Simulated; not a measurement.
# Phonons of LiV2 in the C11b ordering, part 2 of 3

The plan: relax LiV2 in the C11b ordering, check its phonons, and, if the lattice is stable, compute its Eliashberg function and ρ(T).

DFT LDA, scalar-relativistic, plane waves, PAW.

So far. Step 2 (Rough relaxation): The largest force is now 0.026 eV/Å and the largest stress component 0.39 GPa. The relaxed cell has a = 2.999, c = 8.825 Å (conventional setting).

The structure was built from a prototype and need not be the compound's stable phase.

## Step 3: Relaxing cell and atoms

Lattice constant and positions set the bands and the force constants, so the cell is relaxed first.

Input file input.yaml:

```yaml
crystal:
  lattice:
    - [2.998863041, 0.0, 0.0]
    - [0.0, 2.998863041, 0.0]
    - [1.4994315205, 1.4994315205, 4.4124388404]
  atoms:
    - { symbol: Li, position: [0.0, 0.0, 0.0] }
    - { symbol: V, position: [0.6871637572, 0.6871637572, 0.6256724856] }
    - { symbol: V, position: [0.3128362428, 0.3128362428, 0.3743275144] }
kpoints:
  mp_grid: { grid: [10, 10, 10] }
hamiltonian:
  xc: lda
scf:
  occupations: { method: gaussian, width: 0.1 }
output:
  forces: true
  stress: true
  eigenvalues: true
  write_density: true
  write_potential: true
  elf: true
  volumetric_format: npy
relax:
  adjacent_minimum: "off"
  f_tol: 0.005
  max_steps: 80
  cell: { stress_tol: 0.05 }
```

On the command line:

```console
$ dft run input.yaml --threads 4 --pin off --max-ram 8192MiB --backend cpu --events-out ev --progress --plain --runs-dir out
```

Numbers of over 12 decimals in the logs are rounded to 6 here.

Log:

```text
[the first part of the log is left out]
  E_paw        = -2143.962523  (= ΣΔE_a)
  E_vpaw       = -412.143425  (= ΣTr[D̂ρ^β])
  E_aug_tail   = 0.000485  (compensation charges beyond the density's cutoff)
  E_ewald      = -2640.947250
  E_core_change = 0.692300  (= ΣΔE_core)
  E_smearing   = -0.014248  (= −TS)
  E_closure    = 0.000000  (closes the sum)
  Σ components = -5921.044398   (vs F -5921.044398, Δ=0.00e0)
--- Forces (eV/Å), atoms counted from 1 ---
  atom   1  Li    -0.00000000    -0.00000000     0.00000000
  atom   2  V      0.00000000     0.00000000     0.00185056
  atom   3  V      0.00000000     0.00000000    -0.00185056
  max |Σ_I F_I| component: 2.17e-19 eV/Å
--- Stress (GPa, compression-positive) ---
       -0.010569       0.000000       0.000000
        0.000000      -0.010569       0.000000
        0.000000       0.000000      -0.016834
  P = ⅓ Tr σ = -0.0127 GPa (-0.127 kbar)
--- Band table (eV; the first three rows and the last of 102) ---
[...]
--- Relaxed structure (5 steps of the walk, 5 accepted, 1 SCFs on fresh bases) ---
[...]
cell:  # Å, volume = 39.4210 Å³
    - [3.009898, 0, 0.0]
    - [0, 3.009898, 0.0]
    - [1.504949, 1.504949, 4.351348]
  atoms:
    - { symbol: Li, position: [0, 0, 0] }
    - { symbol: V, position: [0.686744, 0.686744, 0.626513] }
    - { symbol: V, position: [0.313256, 0.313256, 0.373487] }
```

Elapsed: 7 s, on 4 threads of Arm Neoverse V2, shared host; peak memory 0.39 GiB.

The steps of the relaxation:

| step | energy less that of the first step (eV) | largest force component (eV/Å) | pressure (GPa) | volume (Å³) |
| --- | --- | --- | --- | --- |
| 1 | 0.0000 | 0.0441 | -0.03 | 39.68 |
| 2 | -0.0013 | 0.0057 | -0.14 | 39.64 |
| 3 | -0.0016 | 0.0270 | 0.21 | 39.40 |
| 4 | -0.0017 | 0.0157 | 0.07 | 39.43 |
| 5 | -0.0017 | 0.0019 | -0.01 | 39.42 |
| 6 | -0.0017 | 0.0019 | -0.01 | 39.42 |

The log counts 1 steps on a newly chosen plane-wave basis, not all of them marked here; energy and pressure can jump at such steps.

| conventional cell, symmetrised | before | after | change |
| --- | --- | --- | --- |
| a (Å) | 2.999 | 3.010 | +0.4 % |
| b (Å) | 2.999 | 3.010 | +0.4 % |
| c (Å) | 8.825 | 8.703 | -1.4 % |
| volume (Å³/atom) | 13.23 | 13.14 | -0.7 % |

The relaxed structure:

```xyz
3
Lattice="3.0099 0.0000 0.0000 0.0000 3.0099 0.0000 1.5049 1.5049 4.3513" Properties=species:S:1:pos:R:3 pbc="T T T"
Li    0.0000    0.0000    0.0000
V     3.0099    3.0099    2.7262
V     1.5049    1.5049    1.6252
```

This step gave:

```yaml
pressure: -0.01266 GPa
volume_per_atom: 13.14 Å³
```

Electrostatic potential energy in the ac plane of the cell as run, not the conventional one, at fractional y = 0.000, with atoms of Li within 0.2 Å of it. With pseudopotentials it is smooth inside the atoms' cores, unlike the true potential.

Ten even steps from '_' (-14 eV) to '@' (14 eV):
```
______::**%%@@@@@@@@@@@@%%++..__
____..--##%%@@@@@@@@@@@@@@##==..
----==++%%@@@@@@@@@@@@@@@@%%##++
######%%%%@@@@@@@@@@@@@@@@@@@@%%
@@@@@@@@@@@@@@@@@@@@@@@@@@@@@@@@
@@@@@@@@@@@@@@@@@@@@@@@@@@@@@@@@
@@@@@@@@@@@@@@@@%%%%%%%%%%%%@@@@
@@@@@@@@@@@@@@%%%%########%%%%@@
%%@@@@@@@@@@%%%%##**++++++##%%%%
%%%%%%%%%%%%%%%%##**==--==++####
##################**==----==**##
####**++++++**####**++==--==++##
####++==--==++**####**++++++**##
####**==----==**################
%%####++==--==**##%%%%%%%%%%%%%%
%%%%%%##++++++**##%%%%@@@@@@@@@@
@@@@%%%%########%%%%@@@@@@@@@@@@
@@@@@@%%%%%%%%%%%%@@@@@@@@@@@@@@
@@@@@@@@@@@@@@@@@@@@@@@@@@@@@@@@
@@@@@@@@@@@@@@@@@@@@@@@@@@@@@@@@
##%%@@@@@@@@@@@@@@@@@@@@%%%%####
--++##%%@@@@@@@@@@@@@@@@%%++==--
__..==##@@@@@@@@@@@@@@%%##--..__
____..++%%@@@@@@@@@@@@%%**::____
______--##@@@@@@@@@@@@@@##--____
```
Columns run along a (3.0 Å; values clipped at the 3rd and 97th percentile), rows up along c (4.8 Å). Atoms in or near the plane, at fractional coordinates: Li at (0.00, 0.00).

ELF in the ac plane of the cell as run, not the conventional one, at fractional y = 0.000, with atoms of Li within 0.2 Å of it. It is the smooth field of the valence electrons, not physical close to the nuclei.

Ten even steps from '0' (0.02) to '9' (0.99):
```
9982002444310049
7751002344420004
1100002344432000
0000013333333210
1111233332223332
4334444321112344
4444444321111234
4444443211101123
3333333211111122
2222222221111112
2211112221111112
2111111221111111
2111111122111111
2211111122211112
2211111122222222
3221111112333333
4321101112344444
4432111123444444
4443211123444433
1233322233332111
0012333333310000
1000234443200001
7400024443200157
9940013444200289
9981002444200189
```
Columns run along a (3.0 Å), rows up along c (4.8 Å). Atoms in or near the plane, at fractional coordinates: Li at (0.00, 0.00).

Valence density in the ac plane of the cell as run, not the conventional one, at fractional y = 0.000, with atoms of Li within 0.2 Å of it. It is the smooth field of the valence electrons, not physical close to the nuclei.

Values in e/Å³, 22 rows by 16 columns, each cell a mean:
```
6.5 5.9 2.9 0.7 0.1 0.1 0.1 0.1 0.1 0.1 0.1 0.1 0.1 0.2 1.2 4.0
2.2 2.4 1.4 0.4 0.1 0.1 0.1 0.1 0.1 0.1 0.1 0.1 0.1 0.1 0.3 1.0
0.3 0.4 0.3 0.2 0.1 0.1 0.1 0.1 0.1 0.1 0.1 0.1 0.1 0.1 0.1 0.2
0.1 0.1 0.1 0.1 0.1 0.1 0.1 0.1 0.1 0.1 0.1 0.1 0.1 0.1 0.1 0.1
0.2 0.1 0.1 0.1 0.2 0.2 0.2 0.2 0.2 0.2 0.2 0.2 0.2 0.2 0.2 0.2
0.2 0.2 0.2 0.2 0.2 0.2 0.2 0.2 0.2 0.2 0.2 0.2 0.2 0.2 0.2 0.2
0.2 0.2 0.2 0.2 0.2 0.2 0.2 0.3 0.3 0.3 0.3 0.3 0.3 0.3 0.3 0.2
0.3 0.3 0.3 0.3 0.3 0.3 0.3 0.3 0.3 0.4 0.4 0.4 0.4 0.4 0.3 0.3
0.3 0.3 0.3 0.3 0.3 0.3 0.3 0.3 0.4 0.5 0.5 0.6 0.6 0.5 0.4 0.4
0.4 0.4 0.4 0.4 0.4 0.4 0.4 0.4 0.4 0.5 0.6 0.6 0.6 0.6 0.5 0.4
0.4 0.4 0.5 0.5 0.6 0.5 0.5 0.4 0.4 0.4 0.5 0.5 0.6 0.5 0.5 0.4
0.4 0.4 0.5 0.6 0.6 0.6 0.5 0.5 0.4 0.4 0.4 0.4 0.5 0.4 0.4 0.4
0.3 0.4 0.4 0.5 0.6 0.6 0.5 0.5 0.4 0.4 0.3 0.3 0.3 0.3 0.3 0.3
0.3 0.3 0.3 0.4 0.4 0.5 0.4 0.4 0.4 0.3 0.3 0.3 0.3 0.3 0.3 0.3
0.2 0.2 0.3 0.3 0.3 0.3 0.3 0.3 0.3 0.3 0.2 0.2 0.2 0.2 0.2 0.2
0.2 0.2 0.2 0.2 0.2 0.2 0.2 0.2 0.2 0.2 0.2 0.2 0.2 0.2 0.2 0.2
0.2 0.2 0.2 0.2 0.2 0.2 0.2 0.2 0.2 0.2 0.2 0.2 0.2 0.2 0.2 0.2
0.1 0.1 0.1 0.1 0.1 0.1 0.1 0.1 0.1 0.1 0.1 0.1 0.1 0.1 0.1 0.1
0.3 0.2 0.1 0.1 0.1 0.1 0.1 0.1 0.1 0.1 0.1 0.1 0.1 0.2 0.3 0.4
1.9 0.9 0.2 0.1 0.1 0.1 0.1 0.1 0.1 0.1 0.1 0.1 0.1 0.4 1.2 2.1
6.0 3.6 1.1 0.2 0.1 0.1 0.1 0.1 0.1 0.1 0.1 0.1 0.1 0.7 2.8 5.5
9.1 6.8 2.7 0.5 0.1 0.1 0.1 0.1 0.1 0.1 0.1 0.1 0.1 0.5 2.9 7.1
```
Columns run along a (3.0 Å), rows up along c (4.8 Å). Atoms in or near the plane, at fractional coordinates: Li at (0.00, 0.00).

The largest force is now 0.0019 eV/Å and the largest stress component 0.017 GPa.

## Step 4: Tight relaxation

Residual forces and stress shift phonon frequencies, so the cell is relaxed again, with tight thresholds and the mesh and smearing of this input.

Input file input.yaml:

```yaml
crystal:
  lattice:
    - [3.0098984811, 0.0, 0.0]
    - [0.0, 3.0098984811, 0.0]
    - [1.5049492405, 1.5049492405, 4.351347873]
  atoms:
    - { symbol: Li, position: [0.0, 0.0, 0.0] }
    - { symbol: V, position: [0.6867437486, 0.6867437486, 0.6265125028] }
    - { symbol: V, position: [0.3132562514, 0.3132562514, 0.3734874972] }
kpoints:
  mp_grid: { grid: [10, 10, 10] }
hamiltonian:
  xc: lda
scf:
  occupations: { method: methfessel_paxton, width: 0.2 }
output:
  forces: true
  stress: true
  eigenvalues: true
relax:
  adjacent_minimum: "off"
  f_tol: 0.001
  max_steps: 60
  cell: { stress_tol: 0.01 }
```

Log:

```text
[the first part of the log is left out]
  E_paw        = -2143.958704  (= ΣΔE_a)
  E_vpaw       = -412.137275  (= ΣTr[D̂ρ^β])
  E_aug_tail   = 0.000487  (compensation charges beyond the density's cutoff)
  E_ewald      = -2640.818288
  E_core_change = 0.692300  (= ΣΔE_core)
  E_smearing   = 0.001632  (= −TS)
  E_closure    = -0.000000  (closes the sum)
  Σ components = -5921.037209   (vs F -5921.037209, Δ=0.00e0)
--- Forces (eV/Å), atoms counted from 1 ---
  atom   1  Li     0.00000000     0.00000000     0.00000000
[...]
-0.000000      -0.000000       0.005868
  P = ⅓ Tr σ = 0.0009 GPa (0.009 kbar)
--- Band table (eV; the first three rows and the last of 102) ---
[...]
--- Relaxed structure (3 steps of the walk, 3 accepted, 1 SCFs on fresh bases) ---
[...]
cell:  # Å, volume = 39.4142 Å³
    - [3.008805, 1.0618879280524329e-19, 1.7286602783662575e-11]
    - [1.0618879401910697e-19, 3.008805, 1.728660302437698e-11]
    - [1.504402, 1.504402, 4.353757]
  atoms:
    - { symbol: Li, position: [0, 0, 0] }
    - { symbol: V, position: [0.686712, 0.686712, 0.626576] }
    - { symbol: V, position: [0.313288, 0.313288, 0.373424] }
```

Elapsed: 4 s, on 4 threads; peak memory 0.38 GiB.

Little changed from the start: no atom moved by 0.005 Å and no cell edge by 0.1 %.

Numbers from this step:

- pressure: 9.42e-4 GPa

The largest force is now 9.7e-4 eV/Å and the largest stress component 0.0059 GPa, small enough for phonons.

## Step 5: Phonons: q 2×2×2, k 6×6×6

Couplings are defined for a stable lattice alone, so phonons come first.

Input file input.yaml:

```yaml
crystal:
  lattice:
    - [3.0088048687, 0.0, 0.0]
    - [0.0, 3.0088048687, 0.0]
    - [1.5044024343, 1.5044024343, 4.353757395]
  atoms:
    - { symbol: Li, position: [0.0, 0.0, 0.0] }
    - { symbol: V, position: [0.6867121185, 0.6867121185, 0.626575763] }
    - { symbol: V, position: [0.3132878815, 0.3132878815, 0.373424237] }
kpoints:
  mp_grid: { grid: [6, 6, 6] }
hamiltonian:
  xc: lda
scf:
  occupations: { method: methfessel_paxton, width: 0.2 }
output:
  eigenvalues: true
phonons:
  method: dfpt
  qmesh: [2, 2, 2]
  temperatures: { t_max: 1000, t_step: 50 }
  qpath:
    path:
      - [[0.0, 0.0, 0.0], [0.5, 0.5, 0.5], [0.5, 0.5, 0.75], [0.5, 0.0, 0.5], [0.0, 0.0, 0.0], [0.0, 0.0, 0.5], [0.44030065, 0.0, 0.72015032]]
      - [[0.55969935, 0.0, 0.27984968], [0.0, 0.0, 0.0]]
      - [[0.5, 0.5, 0.5], [0.55969935, 0.44030065, 0.5]]
      - [[0.44030065, 0.44030065, 0.94030065], [0.0, 0.0, 0.5]]
    npoints: 10
```

Log:

```text
[...]
Crystal: 3 atoms, lattice volume = 39.414 Å³
Basis set: ecut = 420 eV, 763 PW (Γ), exchange–correlation on 72×72×72 points (8 copies of the dense FFT grid, shifted against one another)
Bands: 19, of which v1, the nominal top of the filled ones, is band 15 counted from 1 (14 counted from 0)
Symmetry: 16 space group operations
k-points: 30 of 216
[...]
SCF iter   1: F=—  HF=-5921.065341 eV  |F-HF|=—  |Δ(HF+E_count)|=         —  Δρ=9.66e-3  dr2=5.31e-2  ethr=1.77e-3  ⟨swp⟩=3.3  Hψ=1985  notcnv=0
[...]
SCF iter  10: F=-5921.046978 eV  HF=-5921.046978 eV  |F-HF|=3.64e-12  |Δ(HF+E_count)|=  8.19e-12  S|Δr|=    0.00e0  Δρ=1.32e-7  dr2=6.51e-12  ethr=1.00e-12  ⟨swp⟩=4.5  Hψ=2043  notcnv=0
SCF 1 converged in 10 iterations: F = -5921.046978 eV  dr2 = 6.51e-12
[...]
phonons: the bands overlap, so this run is a metal and interpolates without the dipole-dipole term. If the crystal is really an insulator or semiconductor, its LO-TO splitting is missing
NSCF: frozen V_eff on 30 k-points
[...]
DFPT response loops at q = (0, 0, 0) (fractional): preconditioner auto → Kerker (q_TF=auto, 2.592 Å⁻¹) (partly filled bands, converged f_vac=0.000); β = 1.00, the filter's whole step (`scf.mixing.beta` (0.50) is not read by the response loops under this deck's `scf.mixing.preconditioner`; to damp them name `kerker` or `kerker_dos`, under which they read `scf.mixing.beta`, and type it under 1.00, their step now; both keys bind the ground state too); Broyden in place of MSR1
[...]
SCF converged after 10 iterations
Stability not checked: this state was not tested for a lower state beside it, because cold or Methfessel-Paxton smearing, or corrected tetrahedra, fill the levels in a way that the test cannot read (fill_not_monotonic; see scf.lower_state_search)
Free energy (F): -5921.046978 eV
[...]
Internal energy: -5921.047064 eV  (E = F + TS)
E sigma→0 (E₀):  -5921.046999 eV
Entropy (-TS):   0.000087 eV (0.029 meV/atom)
Fermi energy:    11.813994 eV
[...]
--- Band table (eV; the first three rows and the last of 30) ---
  k-point 0: bands = [... 11 lower, 9.5888, 11.3667, 11.9788, 12.8427, 12.8427, 13.1975, 13.1975, 13.5918]
  k-point 1: bands = [... 11 lower, 9.4931, 11.1856, 11.9840, 12.7391, 12.7391, 13.3765, 13.3765, 13.6553]
  k-point 2: bands = [... 11 lower, 9.1259, 10.8202, 11.9946, 12.6264, 12.6264, 13.6537, 13.6537, 13.7815]
  k-point 29: bands = [... 11 lower, 10.7845, 11.0089, 11.5792, 11.9151, 12.8564, 13.9922, 13.9993, 14.5474]
--- Phonons (Γ-DFPT): 4 representative perturbations + reference (Σ response iterations 12) ---
  ASR residual: 2.197e-5 → 0.000e0 eV/Å²; symmetrization residual: 6.231e-8 eV/Å²
  ASR residual per site (eV/Å²): 2.20e-5 2.00e-5 2.00e-5
  Γ frequencies (cm⁻¹): 0.00 0.00 0.00 244.58 244.58 299.26 388.42 388.42 462.70
--- Phonons (arbitrary-q DFPT): 4 irreducible q on the 2×2×2 mesh ---
  q = [0.0000, 0.0000, 0.0000] (star 1, of the zone-centre solve; hermiticity 1.29e-8, symmetrization 1.04e-10): -0.00 0.00 0.00 244.58 244.58 299.26 388.42 388.42 462.70
  q = [0.0000, 0.0000, -0.5000] (star 1, 4 solved perturbations in 152 linear systems a pass and spin channel, the states on 46 of 216 k-point pairs; hermiticity 8.12e-8, symmetrization 1.30e-9): 91.20 91.20 100.29 176.29 176.29 333.08 401.45 401.45 475.20
  q = [0.0000, -0.5000, 0.0000] (star 4, 6 solved perturbations on 68 of 216 k-point pairs; hermiticity 1.22e-7, symmetrization 1.64e-10): 80.52 114.72 164.98 172.48 196.19 251.49 371.63 414.93 463.45
[...]
sum rule: each row above includes the acoustic sum rule's correction from the zone centre's row sums; it moved no ω² by more than (0.93 cm⁻¹)²
  mesh force constants: q→R imaginary residual 1.62e-17; ASR residual 2.197e-5 → 0.000e0 eV/Å²; symmetrization residual 2.665e-15 eV/Å²
  interpolated dispersion: 94 rows × 9 modes
  density of states and harmonic sums: on the 22×22×14 q-mesh, interpolated from the force constants of a 2×2×2 supercell (no non-analytic term)
  largest difference from the sums on the solved wave vectors: F 5.47e-2 eV, S 7.34e-5 and C_V 1.87e-5 eV/K
  zero-point energy: 0.133620 eV/cell   skipped modes (ω ≤ 0): 707, of them read as no rigid motion or as one in doubt: 704 (4.076e-1 modes/cell left out, lowest -83.53 cm⁻¹)   left out of the sums: 4.53e-2 of the cell's modes: C_V's classical limit lies that fraction below 3 k_B per atom; for a crystal, a wire or a layer, F and S can be off by more, and a phonons.interpolated_qmesh denser along its periods is the remedy for the sampling
```

The job ended after 20 s (4 threads; peak memory 0.51 GiB).

In the SCF lines HF is the Harris–Foulkes energy and dr2 the Hartree energy of the density residual, in eV; the loop may stop once dr2 is under the threshold and the program's other checks hold. Hψ counts applications of the Hamiltonian.

This step gave:

```yaml
share_of_imaginary_modes_in_the_plain_interpolation_between_solved_wavevectors: 0.0443
highest_frequency_solved_or_plainly_interpolated: 475.2 cm⁻¹
```

Solved on the 2×2×2 mesh alone; all other wavevectors are interpolated. Phonon branches along the path, in cm⁻¹:

| point | branch 1 | branch 2 | branch 3 | branch 4 | branch 5 | branch 6 | branch 7 | branch 8 | branch 9 |
| --- | --- | --- | --- | --- | --- | --- | --- | --- | --- |
| Γ | 0 | 0 | 0 | 245 | 245 | 299 | 388 | 388 | 463 |
| halfway | 57 | 79 | 110 | 199 | 213 | 224 | 399 | 407 | 462 |
| X | -21 | 67 | 128 | 140 | 142 | 182 | 420 | 424 | 461 |
| halfway | 14 | 60 | 129 | 139 | 149 | 177 | 420 | 423 | 461 |
| P | 43 | 43 | 131 | 137 | 164 | 164 | 422 | 422 | 461 |
| halfway | 79 | 90 | 135 | 165 | 187 | 200 | 399 | 418 | 462 |
| N | 80 | 115 | 165 | 172 | 196 | 252 | 372 | 415 | 463 |
| halfway | -30 | 87 | 131 | 219 | 229 | 246 | 384 | 408 | 464 |
| Γ | 0 | 0 | 0 | 245 | 245 | 299 | 388 | 388 | 463 |
| halfway | 52 | 52 | 70 | 216 | 216 | 317 | 396 | 396 | 469 |
| M | 91 | 91 | 100 | 176 | 176 | 333 | 402 | 402 | 475 |
| halfway | -62 | 109 | 114 | 193 | 225 | 305 | 385 | 402 | 468 |
| S | -52 | 137 | 154 | 184 | 236 | 236 | 370 | 412 | 464 |
| jump to S0 | -52 | 137 | 154 | 184 | 236 | 236 | 370 | 412 | 464 |
| halfway | 62 | 94 | 134 | 217 | 222 | 227 | 383 | 412 | 464 |
| Γ | 0 | 0 | 0 | 245 | 245 | 299 | 388 | 388 | 463 |
| jump to X | -21 | 67 | 128 | 140 | 142 | 182 | 420 | 424 | 461 |
| halfway | 14 | 72 | 130 | 139 | 142 | 182 | 419 | 423 | 461 |
| R | 46 | 85 | 134 | 135 | 143 | 182 | 418 | 422 | 461 |
| jump to G | 46 | 85 | 134 | 135 | 143 | 182 | 418 | 422 | 461 |
| halfway | -49 | 116 | 130 | 170 | 222 | 276 | 394 | 401 | 466 |
| M | 91 | 91 | 100 | 176 | 176 | 333 | 402 | 402 | 475 |

The phonon branches as a text plot (rows in cm⁻¹; labels by their first letter):

```
    464 |********************************************************
    440 |
    417 |    ********************             ******   ****
    394 |******          **     **************     ****    ******
    371 |                  *****            *******
    347 |
    324 |                             ******                  ***
    301 |*                         ***      *         *      *
    277 | *                      **          *      **      *
    254 |* *               ***  *  **         *    *  *    *
    231 |*****            *   *****  *      ****  ****    * **
    208 |   ****         * ******     *   ****  ***        *  **
    184 |     *******  ****  *         *****  * **     ****  ****
    161 |       **  **********                 **          **
    138 |        *********    ***            *** **    ******
    115 |   **   *         *****           ***  * **       ****
     91 |  *  ***       *****   **     *****    *** *   **    ***
     68 | *********** ***    *    *   **           * * *       *
     45 |** *  *     ***         **  **   *    *   ***  * *
     22 |***    *   *         *    ***              ***
     -2 |*                         **                 **
    -25 |        ***           ****        *               *  *
    -48 |                                                   **
    -71 |                                   ***
         Γ        X  P      N      Γ    M     S|S     ΓR|G      M
```

Lowest modes at the softest wavevector of the mesh. Modes at q = (0.500, 0.500, 0.000), with each element's share of the kinetic energy (negative means imaginary):

| mode | frequency (cm⁻¹) | Li % | V % |
| --- | --- | --- | --- |
| 1 | -21.3 | 6 | 94 |
| 2 | 66.6 | 6 | 94 |
| 3 | 127.7 | 0 | 100 |
| 4 | 140.2 | 0 | 100 |
| 5 | 142.3 | 0 | 100 |
| 6 | 182.0 | 0 | 100 |

Displacements in mode 1 (-21.3 cm⁻¹), the largest set to 1, in the home cell:
```
Li1 -0.98  0.98  0.00
V2   1.00 -1.00  0.00
V3   1.00 -1.00  0.00
```

Displacements in mode 3 (127.7 cm⁻¹), the largest set to 1, in the home cell:
```
Li1  0.00  0.00 -0.26
V2   0.00  0.00 -1.00
V3   0.00  0.00 -1.00
```

Among the solved wavevectors the lowest mode, translations apart, is -21.3 cm⁻¹, imaginary.

[end of part 2 of 3]

[Logs are printed without paths, hosts, clocks, repeated set-up lines and the standing remarks that a program may print on its own settings, such as how far it seeks lower states.]

[Hosts, paths, dates, database ids (printed as entryN), source tags and the programs' standing remarks are cut or masked in the printed files.]
